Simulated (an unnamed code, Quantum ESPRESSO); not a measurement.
# Pb: work function by face, part 3 of 6

Which face of Pb holds its electrons most tightly, and does packing explain the order?

Quantum ESPRESSO 7.5; plane-wave DFT, PBE, GBRV ultrasoft pseudopotentials; geometry and cross-check by the unnamed code with PAW datasets.

So far. Step 2 (Geometry from the unnamed code of (111)): The relaxation lowers the energy by 6 meV an atom. Held were the atoms numbered 3; the forces quoted are those on the free ones. Step 6 (Electrostatic potential of (111)): On (111) the work function under LDA lies +0.33 eV from PBE's.

## Step 7: Geometry from the unnamed code of (100)

Level of this step: plane-wave DFT, PBE, unnamed-code PAW (unnamed code).

The input, input.yaml:

```yaml
crystal:
  lattice:
    - [3.5001785669, 0.0, 0.0]
    - [0.0, 3.5001785669, 0.0]
    - [0.0, 0.0, 25.9]
  atoms:
    - { symbol: Pb, position: [0.0, 0.0, 0.3088803089] }
    - { symbol: Pb, position: [0.5, 0.5, 0.4044401544] }
    - { symbol: Pb, position: [0.0, 0.0, 0.5] }
    - { symbol: Pb, position: [0.5, 0.5, 0.5955598456] }
    - { symbol: Pb, position: [0.0, 0.0, 0.6911196911] }
kpoints:
  mp_grid: { grid: [8, 8, 1] }
hamiltonian:
  xc: pbe
scf:
  occupations: { method: fermi_dirac, width: 0.1 }
  convergence: { dr2_threshold: 1.0e-08 }
efield:
  axis: 3
  dipole_correction: true
  ramp_position: 0.97
  ramp_width: 0.04
relax:
  f_tol: 0.01
  constraints: [{ sites: [2] }]
output:
  write_potential: true
  write_density: true
  volumetric_format: npy
```

On the command line:

```console
$ dft run input.yaml --threads 4 --pin off --max-ram 8192MiB --backend cpu --events-out ev --progress --plain --runs-dir out
```

Numbers of over 12 decimals in the logs are rounded to 6 here.

Log:

```text
[...]
Crystal: 5 atoms, lattice volume = 317.307 Å³
Basis set: ecut = 420 eV, 6155 PW (Γ), exchange–correlation on 48×48×360 points (8 copies of the dense FFT grid, shifted against one another)
Bands: 42, of which v1, the nominal top of the filled ones, is band 35 counted from 1 (34 counted from 0)
Symmetry: 8 space group operations
k-points: 15 of 64
[...]
SCF iter   1: F=—  HF=-59531.564867 eV  |F-HF|=—  |Δ(HF+E_count)|=         —  Δρ=7.70e-4  dr2=4.82e-3  ethr=1.77e-3  p=0.000 e·Å  D=2.10e-4 V/Å  ΔV_dip=-0.01 eV  dr2_dipole=2.13e-5  V_vac-E_F(+/−)=3.67/3.68 eV  ⟨swp⟩=8.1  Hψ=2642  notcnv=0
[...]
SCF iter   7: F=-59531.567380 eV  HF=-59531.567380 eV  |F-HF|=3.94e-9  |Δ(HF+E_count)|=   1.05e-8  Δρ=1.19e-6  dr2=7.41e-9  ethr=1.43e-11  p=0.000 e·Å  D=6.66e-7 V/Å  ΔV_dip=-0.00 eV  dr2_dipole=1.16e-12  V_vac-E_F(+/−)=3.71/3.71 eV  ⟨swp⟩=8.1  Hψ=4816  notcnv=0
SCF 1 converged in 7 iterations: F = -59531.567380 eV  dr2 = 7.41e-9
[...]
relax step   1: F+E_penalty+E_count = -59531.56737962 eV  Δ(F+E_penalty+E_count) = +0.000e0 eV  max|allowed force component| = 4.819e-1 eV/Å  Δτ_max = 0.0000 Å  (7 SCF iters, accepted)
[...]
SCF iter   7: F=-59531.655747 eV  HF=-59531.655747 eV  |F-HF|=4.75e-9  |Δ(HF+E_count)|=   7.78e-8  Δρ=1.13e-6  dr2=5.57e-9  ethr=1.43e-11  p=0.000 e·Å  D=2.69e-7 V/Å  ΔV_dip=-0.00 eV  dr2_dipole=4.58e-13  V_vac-E_F(+/−)=3.75/3.75 eV  ⟨swp⟩=9.8  Hψ=4550  notcnv=0
SCF 2 converged in 7 iterations: F = -59531.655747 eV  dr2 = 5.57e-9
[...]
relax step   2: F+E_penalty+E_count = -59531.65574693 eV  Δ(F+E_penalty+E_count) = -8.837e-2 eV  max|allowed force component| = 4.461e-2 eV/Å  Δτ_max = 0.1927 Å  (7 SCF iters, accepted)
SCF iter   1: F=—  HF=-59531.659470 eV  |F-HF|=—  |Δ(HF+E_count)|=         —  Δρ=6.40e-4  dr2=5.17e-3  ethr=6.26e-5  p=0.000 e·Å  D=2.13e-7 V/Å  ΔV_dip=-0.00 eV  dr2_dipole=1.79e-12  V_vac-E_F(+/−)=3.75/3.75 eV  ⟨swp⟩=4.3  Hψ=1750  notcnv=0  defer=1
[...]
SCF iter   6: F=-59531.659205 eV  HF=-59531.659205 eV  |F-HF|=5.92e-9  |Δ(HF+E_count)|=   3.42e-8  Δρ=1.21e-6  dr2=6.39e-9  ethr=1.43e-11  p=0.000 e·Å  D=2.70e-7 V/Å  ΔV_dip=-0.00 eV  dr2_dipole=3.92e-13  V_vac-E_F(+/−)=3.75/3.75 eV  ⟨swp⟩=8.0  Hψ=4945  notcnv=0
SCF 3 converged in 6 iterations: F = -59531.659205 eV  dr2 = 6.39e-9
relax step   3: F+E_penalty+E_count = -59531.65920527 eV  Δ(F+E_penalty+E_count) = -3.458e-3 eV  max|allowed force component| = 1.357e-2 eV/Å  Δτ_max = 0.0489 Å  (6 SCF iters, accepted)
[...]
relax step   4: F+E_penalty+E_count = -59531.65924655 eV  Δ(F+E_penalty+E_count) = -4.128e-5 eV  max|allowed force component| = 1.838e-2 eV/Å  Δτ_max = 0.0184 Å  (6 SCF iters, accepted)
SCF iter   1: F=—  HF=-59531.659363 eV  |F-HF|=—  |Δ(HF+E_count)|=         —  Δρ=6.77e-5  dr2=5.79e-5  ethr=9.25e-7  p=0.000 e·Å  D=3.14e-7 V/Å  ΔV_dip=-0.00 eV  dr2_dipole=1.18e-12  V_vac-E_F(+/−)=3.75/3.75 eV  ⟨swp⟩=3.3  Hψ=1424  notcnv=0  defer=4
[...]
SCF iter   5: F=-59531.659355 eV  HF=-59531.659355 eV  |F-HF|=1.60e-10  |Δ(HF+E_count)|=   5.20e-8  Δρ=7.23e-7  dr2=1.60e-9  ethr=1.43e-11  p=0.000 e·Å  D=3.65e-7 V/Å  ΔV_dip=-0.00 eV  dr2_dipole=2.73e-14  V_vac-E_F(+/−)=3.75/3.75 eV  ⟨swp⟩=9.2  Hψ=4356  notcnv=0
SCF 5 converged in 5 iterations: F = -59531.659355 eV  dr2 = 1.60e-9
relax step   5: F+E_penalty+E_count = -59531.65935539 eV  Δ(F+E_penalty+E_count) = -1.088e-4 eV  max|allowed force component| = 5.913e-4 eV/Å  Δτ_max = 0.0071 Å  (5 SCF iters, accepted)
NSCF: frozen V_eff on 15 k-points
[...]
SCF converged after 5 iterations
Free energy (F): -59531.659355 eV
[...]
Internal energy: -59531.574816 eV  (E = F + TS)
E sigma→0 (E₀):  -59531.617086 eV
Entropy (-TS):   -0.084540 eV (-16.908 meV/atom)
Fermi energy:    3.270340 eV
Dipole field:    D = 0.000000 V/Å  (p = 0.000000 e·Å, saw-weighted, corrected)
Work function:   Φ+ = 3.7454 eV   Φ− = 3.7455 eV
[...]
--- Forces (eV/Å), atoms counted from 1 ---
  atom   1  Pb    -0.00000000     0.00000000     0.00059131
  atom   2  Pb    -0.00000000     0.00000000    -0.00031313
  atom   3  Pb    -0.00000000     0.00000000    -0.00000005
  atom   4  Pb     0.00000000     0.00000000     0.00031319
  atom   5  Pb    -0.00000000     0.00000000    -0.00059130
  max |Σ_I F_I| component: 1.63e-8 eV/Å
--- Band table (eV; the first three rows and the last of 15) ---
  k-point 0: bands = [... 31 lower, 2.0482, 3.9959, 5.8457, 5.9168, 5.9168, 6.3189, 6.3189, 6.8176, ... 3 higher]
  k-point 1: bands = [... 31 lower, 2.1020, 3.4813, 4.3200, 5.0591, 5.3785, 6.1423, 6.4436, 6.5348, ... 3 higher]
  k-point 2: bands = [... 31 lower, 1.5587, 1.9864, 2.3512, 3.7405, 3.9713, 5.3581, 5.6861, 6.7936, ... 3 higher]
  k-point 14: bands = [... 31 lower, 0.5826, 0.9903, 0.9903, 2.1581, 2.1581, 3.6202, 3.6202, 4.1314, ... 3 higher]
--- Relaxed structure (5 steps of the walk, 5 accepted, 0 SCFs on fresh bases) ---
  F+E_penalty+E_count = -59531.65935539 eV   max|allowed force component| = 5.913e-4 eV/Å
  atoms:
    - { symbol: Pb, position: [0, 0.0, 0.302026] }
    - { symbol: Pb, position: [0.5, 0.5, 0.394992] }
    - { symbol: Pb, position: [0.0, 0.0, 0.500000] }
    - { symbol: Pb, position: [0.5, 0.5, 0.605008] }
    - { symbol: Pb, position: [0, 0.0, 0.697974] }
```

It took 30 s on 4 threads of Arm Neoverse N1, shared host; peak memory 0.65 GiB.

Relaxation path:

```
step  energy less that of the first step (eV)  largest force component (eV/Å)
   1                                   0.0000                          0.4819
   2                                  -0.0884                          0.0446
   3                                  -0.0918                          0.0136
   4                                  -0.0919                          0.0184
   5                                  -0.0920                          0.0006
```

Forces are held to the 8 operations that the run works with; a distortion that breaks them can't arise in this run.

The atoms that moved most (Å):

```
atom     dx     dy      dz  length
 Pb2  0.000  0.000  -0.245   0.245
 Pb4  0.000  0.000   0.245   0.245
 Pb1  0.000  0.000  -0.178   0.178
 Pb5  0.000  0.000   0.178   0.178
```

The relaxed structure:

```cif
data_structure
_symmetry_space_group_name_H-M 'P 1'
_symmetry_Int_Tables_number 1
_cell_length_a 3.5002
_cell_length_b 3.5002
_cell_length_c 25.9000
_cell_angle_alpha 90.000
_cell_angle_beta 90.000
_cell_angle_gamma 90.000
_cell_volume 317.31
loop_
_atom_site_label
_atom_site_type_symbol
_atom_site_fract_x
_atom_site_fract_y
_atom_site_fract_z
_atom_site_occupancy
Pb1 Pb 0.00000 0.00000 0.30203 1
Pb2 Pb 0.50000 0.50000 0.39499 1
Pb3 Pb 0.00000 0.00000 0.50000 1
Pb4 Pb 0.50000 0.50000 0.60501 1
Pb5 Pb 0.00000 0.00000 0.69797 1
```

The relaxation lowers the energy by 18 meV an atom. Held were the atoms numbered 3; the forces quoted are those on the free ones.

Numbers from this step:

```
free energy                     : -59531.6594 eV
energy at zero smearing         : -59531.6171 eV
smearing term TS                : 0.08454 eV
Fermi energy                    : 3.270 eV
symmetry operations             : 8
work function of the upper face : 3.745 eV
work function of the lower face : 3.745 eV
dipole along the normal         : 3.30e-7 e·Å
```

## Step 8: Ground state of (100), PBE

Level of this step: plane-wave DFT, PBE, GBRV ultrasoft pseudopotentials (Quantum ESPRESSO 7.5).

The input, 100.pbe.in:

```
&control
  prefix = '100.pbe'
  outdir = './out'
  pseudo_dir = './pseudo'
  calculation = 'scf'
  tprnfor = .true.
/
&system
  ibrav = 0
  nat = 5
  ntyp = 1
  ecutwfc = 40
  ecutrho = 200
  occupations = 'smearing'
  smearing = 'mv'
  degauss = 0.02
/
&electrons
  conv_thr = 1e-07
  mixing_beta = 0.4
  electron_maxstep = 120
  mixing_mode = 'local-TF'
/
ATOMIC_SPECIES
  Pb  207.2000  pb_pbe_v1.uspp.F.UPF
CELL_PARAMETERS angstrom
  3.50017856690000 0.00000000000000 0.00000000000000
  0.00000000000000 3.50017856690000 0.00000000000000
  0.00000000000000 0.00000000000000 25.90000000000000
ATOMIC_POSITIONS crystal
  Pb  0.000000000000 0.000000000000 0.302025550812
  Pb  0.500000000000 0.500000000000 0.394991972407
  Pb  0.000000000000 0.000000000000 0.500000000000
  Pb  0.500000000000 0.500000000000 0.605008026222
  Pb  -0.000000000000 0.000000000000 0.697974447514
K_POINTS automatic
  8 8 1 0 0 0
```

On the command line:

```console
$ OMP_NUM_THREADS=1 mpirun -n 4 pw.x -nk 4 -in 100.pbe.in > 100.pbe.out
```

Log:

```text
[banner, memory and clock lines left out]
Program PWSCF v.7.5 starts
[citation notice left out]

[...]
Message from routine setup:
[...]
bravais-lattice index     =            0
     lattice parameter (alat)  =       6.6144  a.u.
     unit-cell volume          =    2141.2963 (a.u.)^3
     number of atoms/cell      =            5
     number of atomic types    =            1
     number of electrons       =        70.00
     number of Kohn-Sham states=           42
     kinetic-energy cutoff     =      40.0000  Ry
     charge density cutoff     =     200.0000  Ry
     scf convergence threshold =      1.0E-07
     mixing beta               =       0.4000
     number of iterations used =            8  local-TF  mixing
     Exchange-correlation= SLA  PW   PBE  PBE
                           (   1   4   3   4   0   0   0)

[...]
PseudoPot. # 1 for Pb read from file:
     ./pseudo/pb_pbe_v1.uspp.F.UPF
     Pseudo is Ultrasoft + core correction, Zval = 14.0
     Generated by new atomic code, or converted to UPF format
     Using radial grid of  899 points,  6 beta functions with:
                l(1) =   0
                l(2) =   0
                l(3) =   1
                l(4) =   1
                l(5) =   2
                l(6) =   2
     Q(r) pseudized with  6 coefficients,  rinner =    1.000   1.000   1.000
                                                       1.000   1.000

     atomic species   valence    mass     pseudopotential
     Pb               14.00   207.20000     Pb( 1.00)

     16 Sym. Ops., with inversion, found

[...]
number of k points=    15  Marzari-Vanderbilt smearing, width (Ry)=  0.0200
[...]
Dense  grid:   102093 G-vectors     FFT dimensions: (  30,  30, 225)

     Smooth grid:    73197 G-vectors     FFT dimensions: (  27,  27, 200)

     Check: negative core charge=   -0.000007

     Initial potential from superposition of free atoms

     starting charge      69.9882, renormalised to      70.0000

     negative rho (up, down):  7.707E-02 0.000E+00
     Starting wfcs are   45 randomized atomic wfcs

     Self-consistent Calculation

     iteration #  1     ecut=    40.00 Ry     beta= 0.40
     Davidson diagonalization with overlap
     ethr =  1.00E-02,  avg # of iterations =  2.6

     Threshold (ethr) on eigenvalues was too large:
     Diagonalizing with lowered threshold

     Davidson diagonalization with overlap
     ethr =  7.27E-05,  avg # of iterations =  4.4

     negative rho (up, down):  7.586E-02 0.000E+00

     total energy              =    -820.75735816 Ry
     estimated scf accuracy    <       0.06148956 Ry

     iteration #  2     ecut=    40.00 Ry     beta= 0.40
[...]
negative rho (up, down):  7.494E-02 0.000E+00

[...]
total energy              =    -820.74780736 Ry
     estimated scf accuracy    <       0.03942687 Ry

     iteration #  3     ecut=    40.00 Ry     beta= 0.40
[...]
negative rho (up, down):  7.572E-02 0.000E+00

[...]
total energy              =    -820.75155467 Ry
     estimated scf accuracy    <       0.00278418 Ry

     iteration #  4     ecut=    40.00 Ry     beta= 0.40
[...]
negative rho (up, down):  7.638E-02 0.000E+00

[...]
total energy              =    -820.75119625 Ry
     estimated scf accuracy    <       0.00235574 Ry

     iteration #  5     ecut=    40.00 Ry     beta= 0.40
[...]
negative rho (up, down):  7.535E-02 0.000E+00

[...]
total energy              =    -820.75127040 Ry
     estimated scf accuracy    <       0.00095639 Ry

     iteration #  6     ecut=    40.00 Ry     beta= 0.40
[...]
negative rho (up, down):  7.608E-02 0.000E+00

[...]
total energy              =    -820.75126754 Ry
     estimated scf accuracy    <       0.00035762 Ry

     iteration #  7     ecut=    40.00 Ry     beta= 0.40
[...]
negative rho (up, down):  7.889E-02 0.000E+00

[...]
total energy              =    -820.75150249 Ry
     estimated scf accuracy    <       0.00014238 Ry

     iteration #  8     ecut=    40.00 Ry     beta= 0.40
[...]
negative rho (up, down):  7.982E-02 0.000E+00

[...]
total energy              =    -820.75156470 Ry
     estimated scf accuracy    <       0.00001456 Ry

     iteration #  9     ecut=    40.00 Ry     beta= 0.40
[...]
negative rho (up, down):  7.916E-02 0.000E+00

[...]
total energy              =    -820.75158830 Ry
     estimated scf accuracy    <       0.00000349 Ry

     iteration # 10     ecut=    40.00 Ry     beta= 0.40
[...]
negative rho (up, down):  7.905E-02 0.000E+00

[...]
total energy              =    -820.75159033 Ry
     estimated scf accuracy    <       0.00000169 Ry

     iteration # 11     ecut=    40.00 Ry     beta= 0.40
[...]
negative rho (up, down):  7.912E-02 0.000E+00

[...]
End of self-consistent calculation

          k = 0.0000 0.0000 0.0000 (  9155 PWs)   bands (ev):

   -13.7210 -13.7121 -13.6832 -13.6369 -13.6216 -13.6061 -13.5977 -13.5962
   -13.5484 -13.5484 -13.5264 -13.5264 -13.4757 -13.4757 -13.4678 -13.4622
   -13.4280 -13.4232 -13.4036 -13.3341 -13.3341 -13.3331 -13.3284 -13.3130
   -13.3130  -7.7921  -7.4872  -6.4255  -5.0240  -4.1418   0.7483   2.2036
     4.1456   5.9655   6.0758   6.0758   6.4743   6.4743   6.8783   6.8970
     7.6733   7.6733

          k = 0.0000 0.1250 0.0000 (  9175 PWs)   bands (ev):

   -13.6955 -13.6877 -13.6616 -13.6182 -13.6063 -13.5875 -13.5871 -13.5786
   -13.5528 -13.5418 -13.5290 -13.5257 -13.4977 -13.4850 -13.4527 -13.4474
   -13.4411 -13.4325 -13.4191 -13.3533 -13.3412 -13.3395 -13.3358 -13.3246
   -13.3136  -7.5951  -7.2902  -6.2444  -4.8811  -4.0486   0.9513   2.2577
     3.6327   4.4770   5.2171   5.5335   6.3012   6.5775   6.6662   6.6899
     7.4145   7.5275

[...]
the Fermi energy is     3.4117 ev

!    total energy              =    -820.75159081 Ry
     estimated scf accuracy    <       0.00000006 Ry
     smearing contrib. (-TS)   =       0.00102557 Ry
     internal energy E=F+TS    =    -820.75261637 Ry

     The total energy is F=E-TS. E is the sum of the following terms:
     one-electron contribution =   -3107.94060407 Ry
     hartree contribution      =    1587.71575636 Ry
     xc contribution           =    -316.78746438 Ry
     ewald contribution        =    1016.25969572 Ry

     convergence has been achieved in  11 iterations

     negative rho (up, down):  7.912E-02 0.000E+00

     Forces acting on atoms (cartesian axes, Ry/au):

     atom    1 type  1   force =     0.00000000    0.00000000    0.00061224
     atom    2 type  1   force =     0.00000000    0.00000000   -0.00077766
     atom    3 type  1   force =     0.00000000    0.00000000    0.00000000
     atom    4 type  1   force =     0.00000000    0.00000000    0.00077766
     atom    5 type  1   force =     0.00000000    0.00000000   -0.00061224

     Total force =     0.001400     Total SCF correction =     0.001411
     SCF correction compared to forces is large: reduce conv_thr to get better values

[...]
```

This step gave:

```
free energy  : -11166.8943 eV
Fermi energy : 3.412 eV
```

## Step 9: Electrostatic potential of (100)

The input, 100.pbe.pot.in:

```
&inputpp
  prefix = '100.pbe'
  outdir = './out'
  filplot = '100.pbe.pot.dat'
  plot_num = 11
/
```

On the command line:

```console
$ OMP_NUM_THREADS=1 mpirun -n 4 pp.x -in 100.pbe.pot.in > 100.pbe.pot.out
```

Log:

```text
[banner, memory and clock lines left out]
Program POST-PROC v.7.5 starts
[citation notice left out]

[...]
./out/100.pbe.save/

[...]
negative rho (up, down):  7.912E-02 0.000E+00

     Calling punch_plot, plot_num =  11
     Writing data to file  100.pbe.pot.dat
     Message from routine chdens:
     namelist plot not found or invalid, exiting
```

This step gave:

| Property | Result |
| --- | --- |
| work function of the upper face | 3.752 eV |
| slope of the potential above | 4.65e-4 eV/Å |
| upper vacuum line continued to the top atoms, over the Fermi level | 3.749 eV |
| work function of the lower face | 3.752 eV |
| slope of the potential below | -3.09e-4 eV/Å |
| lower vacuum line continued to the bottom atoms, over the Fermi level | 3.750 eV |

Electrostatic potential energy of an electron; zero at the Fermi level. Table of potential energy, planar mean by z:

z (Å), potential energy, planar mean (eV) and a bar from the least value:
```
      0.0        3.8 ##############################
      0.5        3.8 ##############################
      1.0        3.8 ##############################
      1.5        3.8 ##############################
      2.0        3.8 ##############################
      2.5        3.8 ##############################
      3.0        3.8 ##############################
      3.5        3.8 ##############################
      4.0        3.7 ##############################
      4.5        3.7 ##############################
      5.0        3.7 ##############################
      5.5        3.6 ##############################
      6.0        3.3 #############################
      6.5        2.1 ###########################
      7.0       -2.4 ###################
      7.5      -11.1 ####
      8.0      -12.7 #
      8.5       -5.4 ##############
      9.0       -0.4 #######################
      9.5       -4.5 ################
     10.0      -12.3 ##
     10.5      -11.8 ###
     11.0       -3.5 #################
     11.5        0.9 #########################
     12.0       -1.0 ######################
     12.5       -9.2 #######
     13.0      -13.4 
     13.5       -7.4 ##########
     14.0       -0.1 #######################
     14.5        0.7 #########################
     15.0       -5.3 ##############
     15.5      -12.8 #
     16.0      -11.1 ####
     16.5       -2.9 ##################
     17.0       -0.7 ######################
     17.5       -7.1 ###########
     18.0      -13.3 
     18.5       -9.6 #######
     19.0       -1.0 ######################
     19.5        2.5 ############################
     20.0        3.4 #############################
     20.5        3.6 ##############################
     21.0        3.7 ##############################
     21.5        3.7 ##############################
     22.0        3.7 ##############################
     22.5        3.8 ##############################
     23.0        3.8 ##############################
     23.5        3.8 ##############################
     24.0        3.8 ##############################
     24.5        3.8 ##############################
     25.0        3.8 ##############################
     25.5        3.8 ##############################
```

(Part 3 of 6 ends here.)

[Logs are printed without paths, hosts, clocks, repeated set-up lines and the standing remarks that a program may print on its own settings, such as how far it seeks lower states.]

[Hosts, paths, dates, database ids (printed as entryN), source tags and the programs' standing remarks are cut or masked in the printed files.]

[Maps of the electrostatic potential energy from the unnamed code leave out the sawtooth potential of an applied field or a dipole correction, so their vacuum need not be flat; planar profiles and work functions include it.]
